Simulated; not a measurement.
**Tl2ReF6 (started from the K2PtCl6 type) (Fm-3m): how robust is the cRPA U?**

What does U in Tl2ReF6 (started from the K2PtCl6 type) (Fm-3m) depend on besides the window?

Calculated with an electronic-structure code; constrained RPA on LDA, plane waves, PAW.

The structure was built from a prototype and need not be the compound's stable phase.

### 1. Starting point

It takes space group Fm-3m (No. 225, cubic). Conventional cell: a = 8.300 Å, b = 8.300 Å, c = 8.300 Å, α = 90.00°, β = 90.00°, γ = 90.00°. Nearest to Tl lie 12 F at 2.94 Å. Nearest to Re lie 6 F at 1.94 Å. Nearest to F lie 1 Re at 1.94 Å. Farther neighbours and most contacts between anions are not listed.

Coordinates:

```cif
data_structure
_symmetry_space_group_name_H-M 'P 1'
_symmetry_Int_Tables_number 1
_cell_length_a 5.8686
_cell_length_b 5.8686
_cell_length_c 5.8686
_cell_angle_alpha 60.000
_cell_angle_beta 60.000
_cell_angle_gamma 60.000
_cell_volume 142.92
loop_
_atom_site_label
_atom_site_type_symbol
_atom_site_fract_x
_atom_site_fract_y
_atom_site_fract_z
_atom_site_occupancy
Tl1 Tl 0.25000 0.25000 0.25000 1
Tl2 Tl 0.75000 0.75000 0.75000 1
Re3 Re 0.00000 0.00000 0.00000 1
F4 F 0.23356 0.23356 0.76644 1
F5 F 0.76644 0.76644 0.23356 1
F6 F 0.23356 0.76644 0.23356 1
F7 F 0.76644 0.23356 0.76644 1
F8 F 0.76644 0.23356 0.23356 1
F9 F 0.23356 0.76644 0.76644 1
```

The structure was relaxed with LDA. The structure type comes from a generator and need not be one that this composition takes. The structure was generated from a model, not taken from a measurement. The runs that relaxed it are not among those shown. The program's search for lower electronic states was switched off, so nothing shows that the state found is the lowest. Spin-orbit coupling is left out unless a step names it. The default PAW set here is soft_2. Its files were made with PBE.

### 2. Base: Re t2g, bands v2 to c1, 4×4×4 mesh, medium accuracy

Constrained RPA screens the interaction with every transition except those inside the target bands, which a later many-body model would treat itself.

The input, input.yaml:

```yaml
crystal:
  lattice:
    - [0.0, 4.14975652, 4.14975652]
    - [4.14975652, 0.0, 4.14975652]
    - [4.14975652, 4.14975652, 0.0]
  atoms:
    - { symbol: Tl, position: [0.25, 0.25, 0.25] }
    - { symbol: Tl, position: [0.75, 0.75, 0.75] }
    - { symbol: Re, position: [0.0, 0.0, 0.0] }
    - { symbol: F, position: [0.2335639563, 0.2335639563, 0.7664360437] }
    - { symbol: F, position: [0.7664360437, 0.7664360437, 0.2335639563] }
    - { symbol: F, position: [0.2335639563, 0.7664360437, 0.2335639563] }
    - { symbol: F, position: [0.7664360437, 0.2335639563, 0.7664360437] }
    - { symbol: F, position: [0.7664360437, 0.2335639563, 0.2335639563] }
    - { symbol: F, position: [0.2335639563, 0.7664360437, 0.7664360437] }
kpoints:
  mp_grid: { grid: [8, 8, 8] }
hamiltonian:
  xc: lda
scf:
  occupations: { method: gaussian, width: 0.08 }
  n_extra_bands: 19
  max_iter: 150
  lower_state_search: "off"
output:
  crpa:
    kmesh: [4, 4, 4]
    target_bands: [v2, c1]
    projections: [{ species: Re, l: d, shell: 5, orbitals: [dxz, dyz, dxy] }]
  local_orbitals:
    kmesh: [8, 8, 8]
    orbitals: [{ species: Re, l: d, shell: 5, orbitals: [dxz, dyz, dxy] }]
    window: { bands: [v2, c1] }
    seedname: lo
```

Command:

```console
$ dft run input.yaml --threads 4 --pin off --max-ram 14745MiB --backend cpu --events-out ev --progress --plain --runs-dir out
```

Numbers of over 12 decimals in the logs are rounded to 6 here.

What it wrote:

```text
scf.n_extra_bands = 19 over 42 filled bands (N_el = 83.0): the run solves 61 bands
Engine: dft, aarch64-unknown-linux-gnu
Pseudopotentials: kind: paw
Pseudopotential: Tl, paw, valence charge 13, recommended cutoff 420 eV (normal), Tl.paw
Pseudopotential: Re, paw, valence charge 15, recommended cutoff 420 eV (normal), Re.paw
Pseudopotential: F, paw, valence charge 7, recommended cutoff 420 eV (normal), F.paw
Functional definition: SPW92
  exchange = slater_x
  correlation = pw_c
Crystal: 9 atoms, lattice volume = 142.922 Å³
Basis set: ecut = 420 eV, 2741 PW (Γ)
Bands: 61, of which v1, the nominal top of the filled ones, is band 42 counted from 1 (41 counted from 0)
Symmetry: 48 space group operations
Space group: Fm-3m (ITA 225), of the structure as read, at distance tolerance 5.2e-5 Å
k-points: 29 of 512
Non-local potential: Tl, projectors of the file, l = 0: 2, l = 1: 2, l = 2: 2, l = 3: 1
Non-local potential: Re, projectors of the file, l = 0: 3, l = 1: 2, l = 2: 2, l = 3: 1
Non-local potential: F, projectors of the file, l = 0: 2, l = 1: 2, l = 2: 1
PAW form: soft (Blöchl's): semilocal exchange-correlation on the pseudo side does not see the compensation charge
PAW frozen core: Tl, regenerated for the run's functional, and the local potential with it (the file was generated under x = pbe(κ = 0.804, μ = 0.219515), c = pbe(β = 0.066725))
PAW frozen core: Re, regenerated for the run's functional, and the local potential with it (the file was generated under x = pbe(κ = 0.804, μ = 0.219515), c = pbe(β = 0.066725))
PAW frozen core: F, regenerated for the run's functional, and the local potential with it (the file was generated under x = pbe(κ = 0.804, μ = 0.219515), c = pbe(β = 0.066725))
PAW one-centre angular grid: Tl, 590 points (default); XC on 64 Gauss nodes
PAW one-centre angular grid: Re, 590 points (default); XC on 64 Gauss nodes
PAW one-centre angular grid: F, 110 points (default); XC on 64 Gauss nodes
Initial density: superposition of atomic densities (neutral atoms: chi_scale 0, normalization atom), corrected by the library's trained network
Initial wavefunctions: pseudopotential atomic-orbital guess
Functional: x = slater, c = lda
SCF iter   1: F=—  HF=-37662.680644 eV  |F-HF|=—  |Δ(HF+E_count)|=         —  Δρ=2.09e-2  dr2=5.41e-1  ethr=1.77e-3  ⟨swp⟩=5.6  Hψ=6927  notcnv=0  defer=156
preconditioner: auto → LDOS  [metal: Δε(μ)=0.007 eV  Ē_g=17.256 eV  σ=0.080 eV  W_gap=0.05  n_scr=26 (ndim 8)  ℏωp=26.9 eV  f_vac=0.068  D(μ)=27.21/eV (n_scr^D=530)  β→1.0]
SCF iter   2: F=—  HF=-37662.607640 eV  |F-HF|=—  |Δ(HF+E_count)|=   7.30e-2  Δρ=1.14e-2  dr2=2.32e-1  ethr=6.52e-4  ⟨swp⟩=3.0  Hψ=3391  notcnv=0  defer=289
[...]
SCF iter   9: F=-37662.551184 eV  HF=-37662.551184 eV  |F-HF|=1.18e-8  |Δ(HF+E_count)|=   4.19e-7  Δρ=3.78e-6  dr2=2.05e-8  ethr=1.20e-10  ⟨swp⟩=10.0  Hψ=8220  notcnv=0
SCF 1 converged in 9 iterations: F = -37662.551184 eV  dr2 = 2.05e-8
[...]
NSCF: frozen V_eff on 32 k-points
NSCF: frozen V_eff on 8 k-points
[...]
cRPA screening: q 1/64
cRPA screening: q 2/64
cRPA screening: q 10/64 (q-point 3)
cRPA screening: q 14/64 (q-point 6)
cRPA screening: q 20/64 (q-point 7)
cRPA screening: q 44/64 (q-point 8)
cRPA screening: q 56/64 (q-point 11)
cRPA screening: q 59/64 (q-point 28)
SCF converged after 9 iterations
Free energy (F): -37662.551184 eV
Harris-Foulkes:  -37662.551184 eV  (|F-HF|=1.18e-8)
Internal energy: -37662.459452 eV  (E = F + TS)
E sigma→0 (E₀):  -37662.505318 eV
Entropy (-TS):   -0.091733 eV (-10.193 meV/atom)
Fermi energy:    7.880462 eV
--- Per-component energies (eV) ---
  E_band       = -546.105965
  E_kinetic    = 2429.655208
  E_local      = -7319.753973  (includes V_loc(G=0)·N_el)
  E_nonlocal   = 1155.163022
  E_hartree    = 2734.369573
  E_xc         = -1322.047950
  E_vxc        = -1190.008154  (∫ρ·V_xc dr)
  E_paw        = -29256.680929  (= ΣΔE_a)
  E_vpaw       = -1089.913745  (= ΣTr[D̂ρ^β])
  E_aug_tail   = 0.011982  (compensation charges beyond the density's cutoff)
  E_ewald      = -6083.891850
  E_core_change = 0.715465  (= ΣΔE_core)
  E_smearing   = -0.091733  (= −TS)
  E_closure    = -0.000000  (closes the sum)
  Σ components = -37662.551184   (vs F -37662.551184, Δ=0.00e0)
--- Band table (eV; the first three rows and the last of 29) ---
  k-point 0: bands = [... 38 lower, 2.7298, 3.1137, 7.7374, 7.7374, 7.7374, 11.6222, 11.6222, 11.6222, ... 15 higher]
  k-point 1: bands = [... 38 lower, 2.7125, 3.2552, 7.7468, 7.7610, 7.7610, 11.4068, 11.5897, 11.5897, ... 15 higher]
  k-point 2: bands = [... 38 lower, 3.1571, 3.6339, 7.7715, 7.8180, 7.8180, 10.9549, 11.5076, 11.5076, ... 15 higher]
  k-point 28: bands = [... 38 lower, 4.3781, 4.3781, 7.9108, 7.9108, 7.9904, 9.4493, 9.6688, 11.4735, ... 15 higher]
--- cRPA (band scheme, projected local orbitals): target bands 41..43 (1-based), 3 Wannier function(s), 4×4×4 mesh, 86 bands' worth read of 91 solved, ecut_chi 136.0 eV, v(q+G=0) probe_charge, pair densities all_electron ---
  bands read: the sum over 86 bands ends inside a degenerate multiplet in 17 slots, whose members it reads at an even weight; the widest, k=0: bands 86 to 88 (counted from 1) at 1/3 each
  χ-basis size per q: N_G = 502..531
  window electrons = 3.0000, filled by tetrahedron_uncorrected; constrained ε̄⁻¹(q = 0, 0) head = 0.310319; min gauge Gram eig = 0.7057
  Kanamori averages over each shell's own Wannier functions (sites counted from 0, functions from 1):
    Site 2, 5D, 3 of 5 d orbitals (Wannier functions 1, 2, 3; wannier90's mr 2, 3, 5):
      screened: U = 4.2821 eV, U' = 3.5764 eV, J = 0.3140 eV
      screened, to within: U = 1.5e-2 eV, U' = 1.5e-2 eV, J = 7.5e-4 eV
      bare: V = 12.1276 eV, V' = 11.1058 eV, J = 0.4402 eV
  Hermiticity witness max|P − P†| over intra, direct and exchange elements: 5.33e-15 eV (screened), 1.11e-24 eV (bare)
  Reality witness max|Im| over intra, direct and exchange elements: 4.93e-21 eV (screened), 8.11e-21 eV (bare)
```

Wall time 1.7 min (4 threads of Arm Neoverse V1, shared host); peak memory 1.1 GiB.

In the SCF lines HF is the Harris–Foulkes energy and dr2 the Hartree energy of the density residual, in eV; the loop may stop once dr2 is under the threshold and the program's other checks hold. Hψ counts applications of the Hamiltonian.

Numbers from this step:

```
U                                                 : 4.282 eV
U prime (inter-orbital)                           : 3.576 eV
J                                                 : 0.3140 eV
bare V                                            : 12.13 eV
bare J                                            : 0.4402 eV
stated bound on U                                 : 0.01409 eV
U over bare V                                     : 0.3531
electrons in the window                           : 3.000
head of the constrained inverse dielectric matrix : 0.3103
least eigenvalue of the projection's overlap      : 0.7057
target functions                                  : 3
bands in the sums                                 : 86
r.m.s. miss of the model bands                    : 3.20e-5 eV
width of the target bands                         : 0.2531 eV
weight of the projected orbitals in the window    : 0.7465
```

On the Re t2g shell, screening brings the on-site interaction from 12.1 eV down to U = 4.28 eV.

### 3. Changed: 2×2×2 mesh

Changes to input.yaml since step 2:

```diff
@@ -26,9 +26,4 @@
   crpa:
-    kmesh: [4, 4, 4]
+    kmesh: [2, 2, 2]
     target_bands: [v2, c1]
     projections: [{ species: Re, l: d, shell: 5, orbitals: [dxz, dyz, dxy] }]
-  local_orbitals:
-    kmesh: [8, 8, 8]
-    orbitals: [{ species: Re, l: d, shell: 5, orbitals: [dxz, dyz, dxy] }]
-    window: { bands: [v2, c1] }
-    seedname: lo
```

What it wrote:

```text
[...]
Crystal: 9 atoms, lattice volume = 142.922 Å³
Basis set: ecut = 420 eV, 2741 PW (Γ)
Bands: 61, of which v1, the nominal top of the filled ones, is band 42 counted from 1 (41 counted from 0)
Symmetry: 48 space group operations
[...]
k-points: 29 of 512
[...]
SCF iter   1: F=—  HF=-37662.680644 eV  |F-HF|=—  |Δ(HF+E_count)|=         —  Δρ=2.09e-2  dr2=5.41e-1  ethr=1.77e-3  ⟨swp⟩=5.6  Hψ=6927  notcnv=0  defer=156
[...]
SCF iter   9: F=-37662.551184 eV  HF=-37662.551184 eV  |F-HF|=1.18e-8  |Δ(HF+E_count)|=   4.19e-7  Δρ=3.78e-6  dr2=2.05e-8  ethr=1.20e-10  ⟨swp⟩=10.0  Hψ=8220  notcnv=0
SCF 1 converged in 9 iterations: F = -37662.551184 eV  dr2 = 2.05e-8
[...]
NSCF: frozen V_eff on 3 k-points
[...]
cRPA screening: q 1/8
cRPA screening: q 2/8
cRPA screening: q 6/8 (q-point 4)
SCF converged after 9 iterations
Free energy (F): -37662.551184 eV
[...]
Internal energy: -37662.459452 eV  (E = F + TS)
E sigma→0 (E₀):  -37662.505318 eV
Entropy (-TS):   -0.091733 eV (-10.193 meV/atom)
Fermi energy:    7.880462 eV
[...]
--- Band table (eV; the first three rows and the last of 29) ---
  k-point 0: bands = [... 38 lower, 2.7298, 3.1137, 7.7374, 7.7374, 7.7374, 11.6222, 11.6222, 11.6222, ... 15 higher]
  k-point 1: bands = [... 38 lower, 2.7125, 3.2552, 7.7468, 7.7610, 7.7610, 11.4068, 11.5897, 11.5897, ... 15 higher]
  k-point 2: bands = [... 38 lower, 3.1571, 3.6339, 7.7715, 7.8180, 7.8180, 10.9549, 11.5076, 11.5076, ... 15 higher]
  k-point 28: bands = [... 38 lower, 4.3781, 4.3781, 7.9108, 7.9108, 7.9904, 9.4493, 9.6688, 11.4735, ... 15 higher]
[...]
χ-basis size per q: N_G = 502..531
[...]
Site 2, 5D, 3 of 5 d orbitals (Wannier functions 1, 2, 3; wannier90's mr 2, 3, 5):
      screened: U = 4.2465 eV, U' = 3.5414 eV, J = 0.3129 eV
      screened, to within: U = 1.4e-2 eV, U' = 1.4e-2 eV, J = 7.3e-4 eV
      bare: V = 12.2086 eV, V' = 11.1876 eV, J = 0.4389 eV
[...]
```

Run time: 17 s. Hardware: 4 threads; peak memory 0.87 GiB.

This step gave:

```
U                                                 : 4.246 eV
U prime (inter-orbital)                           : 3.541 eV
J                                                 : 0.3129 eV
bare V                                            : 12.21 eV
bare J                                            : 0.4389 eV
stated bound on U                                 : 0.01355 eV
U over bare V                                     : 0.3478
electrons in the window                           : 3.000
head of the constrained inverse dielectric matrix : 0.2951
least eigenvalue of the projection's overlap      : 0.7057
target functions                                  : 3
bands in the sums                                 : 86
width of the target bands                         : 0.2531 eV
weight of the projected orbitals in the window    : 0.7465
```

On the Re t2g shell, screening brings the on-site interaction from 12.2 eV down to U = 4.25 eV.

### 4. Changed: sums over states

Changes to input.yaml since step 3:

```diff
@@ -26,4 +26,7 @@
   crpa:
-    kmesh: [2, 2, 2]
+    kmesh: [4, 4, 4]
     target_bands: [v2, c1]
     projections: [{ species: Re, l: d, shell: 5, orbitals: [dxz, dyz, dxy] }]
+    accuracy: sum_over_states
+    n_empty_bands: 84
+    ecut_chi: 136
```

What it wrote:

```text
[...]
Crystal: 9 atoms, lattice volume = 142.922 Å³
Basis set: ecut = 420 eV, 2741 PW (Γ)
Bands: 61, of which v1, the nominal top of the filled ones, is band 42 counted from 1 (41 counted from 0)
Symmetry: 48 space group operations
[...]
k-points: 29 of 512
[...]
χ-basis size per q: N_G = 502..531
[...]
U and J over all bands: no bound (output.crpa.accuracy: sum_over_states); those below are of the sums over the bands read on the sphere of ecut_chi, with what the atoms add
[...]
Site 2, 5D, 3 of 5 d orbitals (Wannier functions 1, 2, 3; wannier90's mr 2, 3, 5):
      screened: U = 4.3727 eV, U' = 3.6037 eV, J = 0.3352 eV
      bare: V = 12.1276 eV, V' = 11.1058 eV, J = 0.4402 eV
[...]
[key lines of the parts left out:]
SCF converged after 9 iterations
Free energy (F): -37662.551184 eV
Fermi energy:    7.880462 eV
```

It took 32 s on 4 threads; peak memory 0.99 GiB.

This variant gives U = 4.37 eV against 4.28 eV. It is a finite sum over empty states with no bound on its error and stays out of the table below.

### 5. Changed: accuracy high

Changes to input.yaml since step 4:

```diff
@@ -29,4 +29,2 @@
     projections: [{ species: Re, l: d, shell: 5, orbitals: [dxz, dyz, dxy] }]
-    accuracy: sum_over_states
-    n_empty_bands: 84
-    ecut_chi: 136
+    accuracy: high
```

What it wrote:

```text
[...]
Crystal: 9 atoms, lattice volume = 142.922 Å³
Basis set: ecut = 420 eV, 2741 PW (Γ)
Bands: 61, of which v1, the nominal top of the filled ones, is band 42 counted from 1 (41 counted from 0)
Symmetry: 48 space group operations
[...]
k-points: 29 of 512
[...]
k-point 28: bands = [... 38 lower, 4.3781, 4.3781, 7.9108, 7.9108, 7.9904, 9.4493, 9.6688, 11.4735, ... 15 higher]
[...]
χ-basis size per q: N_G = 502..531
[...]
Site 2, 5D, 3 of 5 d orbitals (Wannier functions 1, 2, 3; wannier90's mr 2, 3, 5):
      screened: U = 4.2825 eV, U' = 3.5767 eV, J = 0.3141 eV
      screened, to within: U = 5.7e-4 eV, U' = 5.7e-4 eV, J = 4.1e-5 eV
      bare: V = 12.1276 eV, V' = 11.1058 eV, J = 0.4402 eV
[...]
[key lines of the parts left out:]
SCF converged after 9 iterations
Free energy (F): -37662.551184 eV
Fermi energy:    7.880462 eV
```

It took 2.9 min on 4 threads; peak memory 1.3 GiB.

Numbers from this step:

| Item | Value |
| --- | --- |
| U | 4.282 eV |
| U prime (inter-orbital) | 3.577 eV |
| J | 0.3141 eV |
| bare V | 12.13 eV |
| bare J | 0.4402 eV |
| stated bound on U | 5.69e-4 eV |
| U over bare V | 0.3531 |
| electrons in the window | 3.000 |
| head of the constrained inverse dielectric matrix | 0.3103 |
| least eigenvalue of the projection's overlap | 0.7057 |
| target functions | 3 |
| bands in the sums | 86 |
| width of the target bands | 0.2531 eV |
| weight of the projected orbitals in the window | 0.7465 |

On the Re t2g shell, screening brings the on-site interaction from 12.1 eV down to U = 4.28 eV.

(Continued in part 2 of 2.)

[Paths, hosts, dates, memory and timing lines, banners, echoed tables and standing remarks are left out of the program output.]

[Logs are printed without paths, hosts, clocks, repeated set-up lines and the standing remarks that a program may print on its own settings, such as how far it seeks lower states.]

[Runs of the session that timed out or met a known fault of the program may be left out.]

[Hosts, paths, dates, database ids (printed as entryN), source tags and the programs' standing remarks are cut or masked in the printed files.]
